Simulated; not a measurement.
# H on Mg(0001), bridge start, 2x2 cell: work function, bands and core levels, part 5 of 5

Aim: how the adsorbate changes the work function, the valence spectrum and the core levels in H on Mg(0001), bridge start, 2x2 cell.

DFT, PBE, plane-wave PAW, default files, scalar-relativistic.

So far, work function, upper face (eV): step 2 (the clean face) 3.76; step 3 (relaxing the atoms) 3.59; step 4 (bands by layer) 3.59.

## 7. Other settings

This step: DFT, PBE, plane-wave PAW, default files, scalar-relativistic; changed: scf.eigensolver.kind = "davidson", basis.precision = "f64", basis.ecutwfc = "450 eV", magnetization = {"spin_polarized": true}.

Some settings are changed to see whether the read-outs move.

The input, input.yaml:

```yaml
crystal:
  lattice:
    - [6.38, 0.0, 0.0]
    - [3.19, 5.5252420761, 0.0]
    - [0.0, 0.0, 23.935]
  atoms:
    - { symbol: H, position: [0.1637747339, 0.1569989607, 0.6754721475] }
    - { symbol: H, position: [0.6637275745, 0.6570798186, 0.675468735] }
    - { symbol: Mg, position: [0.0019169699, -0.0045391704, 0.6371241976] }
    - { symbol: Mg, position: [0.5003217034, -0.0055343291, 0.6416508972] }
    - { symbol: Mg, position: [0.0003196602, 0.4944734211, 0.6416274824] }
    - { symbol: Mg, position: [0.5019168049, 0.4954094678, 0.6371387639] }
    - { symbol: Mg, position: [0.8360142393, 0.3325807929, 0.5302592826] }
    - { symbol: Mg, position: [0.3331397412, 0.3304433704, 0.5298196429] }
    - { symbol: Mg, position: [0.8331484429, 0.8304271589, 0.5298154997] }
    - { symbol: Mg, position: [0.3360357678, 0.8325903902, 0.5302697331] }
    - { symbol: Mg, position: [0.0, 0.0, 0.421767286] }
    - { symbol: Mg, position: [0.5, 0.0, 0.421767286] }
    - { symbol: Mg, position: [0.0, 0.5, 0.421767286] }
    - { symbol: Mg, position: [0.5, 0.5, 0.421767286] }
    - { symbol: Mg, position: [0.833333333, 0.333333333, 0.313348653] }
    - { symbol: Mg, position: [0.333333333, 0.333333333, 0.313348653] }
    - { symbol: Mg, position: [0.833333333, 0.833333333, 0.313348653] }
    - { symbol: Mg, position: [0.333333333, 0.833333333, 0.313348653] }
kpoints:
  mp_grid: { grid: [6, 6, 1] }
scf:
  occupations: { method: fermi_dirac, width: 0.05 }
  n_extra_bands: 23
  eigensolver: { kind: davidson }
hamiltonian:
  xc: pbe
  pseudopotentials: { kind: paw }
output:
  forces: true
  write_potential: true
  volumetric_format: []
  dos:
    projected:
      site_lists:
        adsorbate: [0, 1]
        layer_1: [2, 3, 4, 5]
        layer_2: [6, 7, 8, 9]
        layer_3: [10, 11, 12, 13]
        other_layers: [14, 15, 16, 17]
    de: 0.05
    e_range: [-30, 12]
    method: { smearing: { sigma: 0.15, scheme: gaussian } }
efield:
  axis: 3
  dipole_correction: true
basis:
  precision: f64
  ecutwfc: "450 eV"
magnetization:
  spin_polarized: true
```

The run is started by

```sh
$ dft run input.yaml --threads 8 --pin off --max-ram 20480MiB --backend cpu --events-out ev --progress --plain --runs-dir out
```

Numbers of over 12 decimals in the logs are rounded to 6 here.

What it wrote:

```text
[...]
Crystal: 18 atoms, lattice volume = 843.734 Å³
Basis set: ecut = 450 eV, 18203 PW (Γ), exchange–correlation on 90×90×360 points (8 copies of the dense FFT grid, shifted against one another)
Bands: 104, of which v1, the nominal top of the filled ones, is band 81 counted from 1 (80 counted from 0)
Symmetry: 1 space group operations
[...]
k-points: 20 of 36 (time reversal used)
[...]
SCF iter   1: F=—  HF=-30811.739872 eV  |F-HF|=—  |Δ(HF+E_count)|=         —  Δρ=9.22e-3 (↑9.22e-3 ↓9.22e-3)  dr2=7.62e0  dr2_m=0.00e0  M=0.000 μB ∫|m|=0.000 μB  β_m=0.30  ethr=4.70e-3  p=-0.000 e·Å  D=-8.84e-8 V/Å  ΔV_dip=0.00 eV  dr2_dipole=5.43e-1  V_vac-E_F(+/−)=4.79/4.79 eV  ⟨swp⟩=4.8  Hψ=11643  notcnv=0
[...]
spin=Collinear: LDOS preconditioning applied to the charge; magnetization (m = ρ↑ − ρ↓) channel mixes plain (no charge-response kernel on spin).
SCF iter   2: F=—  HF=-30810.915364 eV  |F-HF|=—  |Δ(HF+E_count)|=   8.25e-1  Δρ=6.21e-3 (↑6.21e-3 ↓6.21e-3)  dr2=3.44e0  dr2_m=0.00e0  M=0.000 μB ∫|m|=0.000 μB  β_m=0.62  ethr=4.70e-3  p=-0.007 e·Å  D=-1.42e-3 V/Å  ΔV_dip=0.03 eV  dr2_dipole=1.33e-1  V_vac-E_F(+/−)=4.48/4.44 eV  ⟨swp⟩=4.7  Hψ=4266  notcnv=0  defer=17
density mixer auto → msr1: a metal under ldos (density of states about μ 0.95 of a free-electron gas's, 122 screened modes)
[...]
SCF iter  11: F=-30810.316567 eV  HF=-30810.316567 eV  |F-HF|=4.17e-9  |Δ(HF+E_count)|=   1.12e-8  Δρ=5.89e-7 (↑5.89e-7 ↓5.89e-7)  dr2=1.95e-8  dr2_m=0.00e0  M=0.000 μB ∫|m|=0.000 μB  ethr=1.59e-10  p=0.031 e·Å  D=6.58e-3 V/Å  ΔV_dip=-0.16 eV  dr2_dipole=8.21e-11  V_vac-E_F(+/−)=3.59/3.75 eV  ⟨swp⟩=3.2  Hψ=4983  notcnv=0
SCF 1 converged in 11 iterations: F = -30810.316567 eV  dr2 = 1.95e-8
  Residual-converged pass: ⟨swp⟩=7.0  Hψ=8066  notcnv=0  max |occ|·‖R‖ = 9.8e-9 eV (tolerance 1.0e-8 eV)  dr2=1.93e-8  dr2_m=0.00e0  dr2_onsite=4.79e-10  max |Δocc| = 1.0e-8
[...]
SCF converged after 11 iterations
Magnetization: 0.0000 μB (81.0000 up, 81.0000 down)
Absolute magnetization: 0.0000 μB (∫|ρ↑−ρ↓|)
[...]
Per-site moments (μB) at R_I (Å): [(0.0, 0.828629), (0.0, 0.828720), (0.0, 0.828629), (0.0, 0.836715), (0.0, 0.836885), (0.0, 0.828720), (0.0, 1.301339), (0.0, 1.304352), (0.0, 1.304347), (0.0, 1.301166), (0.0, 1.312249), (0.0, 1.305886), (0.0, 1.305831), (0.0, 1.312346), (0.0, 1.312636), (0.0, 1.312636), (0.0, 1.312636), (0.0, 1.312636)]
Free energy (F): -30810.316567 eV
[...]
Internal energy: -30810.258873 eV  (E = F + TS)
E sigma→0 (E₀):  -30810.287720 eV
Entropy (-TS):   -0.057693 eV (-3.205 meV/atom)
Fermi energy:    0.472784 eV
Dipole field:    D = 0.006577 V/Å  (p = 0.030666 e·Å, saw-weighted, corrected)
Work function:   Φ+ = 3.5947 eV   Φ− = 3.7521 eV
[...]
--- Forces (eV/Å), atoms counted from 1 ---
  atom   1  H      0.00058512     0.00640351    -0.00218622
  atom   2  H      0.00078848     0.00510441    -0.00203721
  atom   3  Mg    -0.00288849     0.00395990    -0.00254374
  atom   4  Mg     0.00050719    -0.00247492     0.00554703
  atom   5  Mg     0.00003876    -0.00282615     0.00658256
  atom   6  Mg    -0.00223848     0.00477166    -0.00296055
  atom   7  Mg    -0.00038592     0.00112548    -0.00271155
  atom   8  Mg     0.00201949     0.00113206     0.00075590
  atom   9  Mg     0.00195936     0.00156481     0.00092305
  atom  10  Mg    -0.00062152     0.00089973    -0.00327344
  atom  11  Mg     0.01354598     0.00286285     0.06272752
  atom  12  Mg    -0.00822202    -0.00890203     0.02749345
  atom  13  Mg    -0.00814744    -0.00894678     0.02740205
  atom  14  Mg     0.01340463     0.00303483     0.06274918
  atom  15  Mg     0.01513582     0.00849842    -0.04925342
  atom  16  Mg    -0.02031491    -0.01234663    -0.03999426
  atom  17  Mg    -0.02031027    -0.01235863    -0.03999814
  atom  18  Mg     0.01513141     0.00848930    -0.04922098
  max |Σ_I F_I| component: 1.28e-5 eV/Å
--- Band table (eV; the first three rows and the last of 40) ---
  k-point 0 ↑: bands = [... 77 lower, -0.6366, -0.6148, -0.6001, -0.5889, -0.1806, 0.2691, 0.6873, 0.7726, ... 19 higher]
  k-point 1 ↑: bands = [... 77 lower, -0.4553, -0.3788, -0.2639, 0.0139, 0.2893, 0.3690, 0.7115, 1.1458, ... 19 higher]
  k-point 2 ↑: bands = [... 77 lower, -0.3337, -0.2484, 0.3876, 0.4859, 0.7496, 1.0207, 1.4753, 1.5606, ... 19 higher]
  k-point 19 ↓: bands = [... 77 lower, -0.5656, 0.0727, 0.1574, 0.5937, 1.0077, 1.5498, 2.0849, 2.1528, ... 19 higher]
```

Elapsed: 38 s, on 8 threads of Intel Xeon 6975P-C (Granite Rapids), shared host; peak memory 4.6 GiB.

Numbers from this step:

* free energy: -30810.3166 eV
* energy at zero smearing: -30810.2877 eV
* share of occupied states in no projected shell: 0.2367 of the occupied states in the window
* work function, upper face: 3.595 eV

This run's widths, added to any smearing of the DOS itself: Gaussian 0.3 eV, Lorentzian 0.1 eV plus 0.08 an eV of depth. Table of intensity by binding energy, zero at the Fermi level; values in % of the maximum within 13 eV:

| binding energy (eV) | 21.2 eV | 150 eV | 600 eV | 1486.7 eV | 8047.8 eV |
| --- | --- | --- | --- | --- | --- |
| -1.0 | 1.30 | 2.57 | 2.37 | 2.31 | 2.26 |
| -0.5 | 2.18 | 5.16 | 4.54 | 4.31 | 4.13 |
| 0.0 | 15.8 | 54.4 | 42.8 | 38.1 | 34.5 |
| 0.5 | 30.7 | 91.0 | 73.8 | 67.1 | 62.1 |
| 1.0 | 34.2 | 96.3 | 86.4 | 82.5 | 79.6 |
| 1.5 | 40.3 | 99.6 | 98.9 | 98.5 | 98.3 |
| 2.0 | 36.6 | 87.7 | 90.8 | 92.0 | 93.0 |
| 2.5 | 38.0 | 80.1 | 87.2 | 90.1 | 92.5 |
| 3.0 | 41.7 | 77.5 | 85.9 | 89.4 | 92.4 |
| 3.5 | 46.0 | 68.3 | 75.6 | 79.2 | 82.3 |
| 4.0 | 47.2 | 61.6 | 67.9 | 71.2 | 73.9 |
| 4.5 | 90.3 | 66.0 | 64.3 | 66.6 | 68.6 |
| 5.0 | 87.9 | 64.2 | 61.4 | 63.1 | 64.6 |
| 5.5 | 68.9 | 53.4 | 50.2 | 51.0 | 51.7 |
| 6.0 | 62.3 | 51.2 | 46.4 | 46.3 | 46.0 |
| 6.5 | 46.8 | 41.2 | 35.8 | 34.8 | 33.6 |
| 7.0 | 21.4 | 20.3 | 17.7 | 17.1 | 16.5 |
| 7.5 | 8.10 | 7.59 | 6.76 | 6.63 | 6.46 |
| 8.0 | 4.23 | 3.91 | 3.56 | 3.52 | 3.47 |
| 8.5 | 2.70 | 2.50 | 2.30 | 2.30 | 2.27 |

Spectra as before, but with a recipe of its own (widths, and in some runs the light), which changes peak heights and what is resolved: Gaussian 0.3 eV, Lorentzian 0.1 eV plus 0.08 times the binding energy, unpolarised light, analyser at 45°, emission 45° from the normal, Fermi edge at 300 K; some photon energies differ too.

The two runs compared:

| quantity | this run | base run | difference |
| --- | --- | --- | --- |
| work function, upper face (eV) | 3.5945 | 3.5944 | 1.0e-4 |
| work function, lower face (eV) | 3.752 | 3.7521 | -1.0e-4 |

The work function move by 0.00 eV at most against the base run, so this change doesn't matter for them.

## 8. What came out

| Property | Result |
| --- | --- |
| work function | 3.59 eV (other face 3.75 eV) |
| change from the clean face | -0.16 eV |
| Mg core shifts among the listed atoms, from the last listed one | +0.00 to +0.42 eV |

**Reading.** The Fermi level of H on Mg(0001), bridge start, 2x2 cell lies 3.59 eV (other face 3.75 eV) below the vacuum, a change of -0.16 eV from the clean face. No level with weight over 0.3 between −3.0 and 3.0 eV at the labelled points has over 60 % of its weight in the top region and under 6 % in the middle, the test used here for a surface state; levels near these limits can still be surface states of a thicker slab. The group slid 0.9 Å sideways from its starting site. After relaxation H2 stands 0.86 Å above the top layer, bonded to 3 Mg atoms at 2.01 to 2.03 Å. The bare lower face differs from the lower face of the clean 1×1 slab by 0.01 eV, a measure of the error from mesh and slab. Core shifts: Mg +0.00 to +0.42 eV. Among the sites run, the most bound Mg 2p level is that of Mg5 (layer 1), tied with Mg4, bonded to 2 H; the least bound, 0.42 eV shallower, that of Mg11 (layer 3), bonded to 12 Mg. The slab's own atoms span 7.9 Å, so bulk bands appear as a few quantum-well levels, and states of the two faces can mix.

[Logs are printed without paths, hosts, clocks, repeated set-up lines and the standing remarks that a program may print on its own settings, such as how far it seeks lower states.]

[Hosts, paths, dates, database ids (printed as entryN), source tags and the programs' standing remarks are cut or masked in the printed files.]

[Maps of the electrostatic potential energy from the program leave out the sawtooth potential of an applied field or a dipole correction, so their vacuum need not be flat; work functions include it.]
